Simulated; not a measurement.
Entries from a set of simulations; values are calculated unless marked as measured.

```
Phonon-limited resistivity of TiAlSn in the AlB2 type
1.0
     4.74215    0.00000    0.00000
    -2.37108    4.10682    0.00000
     0.00000    0.00000    2.81553
Ti Al Sn
1 1 1
Direct
  0.00000 0.00000 0.00000
  0.33333 0.66667 0.50000
  0.66667 0.33333 0.50000
# method: DFT PBEsol, scalar-relativistic, plane waves, PAW; PAW set soft_1
# program: unnamed code
# settings of one run: cutoff 420 eV, 6×6×9 k-mesh, Methfessel-Paxton occupations, smearing width 0.2 eV, 12×12×16 scattering mesh, 3×3×3 q-mesh, PAW set soft 1
# cost: 9 runs, 16 min in all on 4 threads of Arm Neoverse V2, shared host (the runs of this entry)
# notes: The structure was built from a prototype and need not be the compound’s stable phase. The resistivity is not converged: the component that moves most changes by 20 % between the two finest meshes at 300 K. The structure is a hand-built model. At 800 K the mean free path from ρℓ/ρ falls to about 1.1 nm in the direction where it is shortest, a few atomic spacings, where real metals begin to saturate below the Boltzmann values. In the run quoted no mode is imaginary at the wavevectors of the 3×3×3 mesh; another run of the session found or stopped at an imaginary mode. A coarser run stopped at an imaginary mode, so the soft modes hang on the meshes. [rest of the remark cut]
# run: PBEsol, q 3×3×3, k 6×6×9, scattering 12×12×16
# coupling constant λ: 0.584
# log mean phonon energy ħω_log: 12.2 meV
# states at the Fermi level: 1.21 states/eV/spin/cell
# resistivity at 300 K: 51.8, 51.8, 34.1 μΩ cm (xx, yy, zz)
# Drude plasma energy: 4.15, 4.15, 4.31 eV (xx, yy, zz)
# resistivity times mean free path: 14.7, 14.7, 11.1 × 10⁻¹⁶ Ω m² (xx, yy, zz)
# Hall coefficient at 300 K: -9.7, -9.7, -62 (field along x, y, z) × 10⁻¹¹ m³/C
# change between its two finest scattering meshes: λ 7 %, resistivity at 300 K 20 %
# time of that run: 9 min
```

[Logs are printed without paths, hosts, clocks, repeated set-up lines and the standing remarks that a program may print on its own settings, such as how far it seeks lower states.]

[Hosts, paths, dates, database ids (printed as entryN), source tags and the programs' standing remarks are cut or masked in the printed files.]
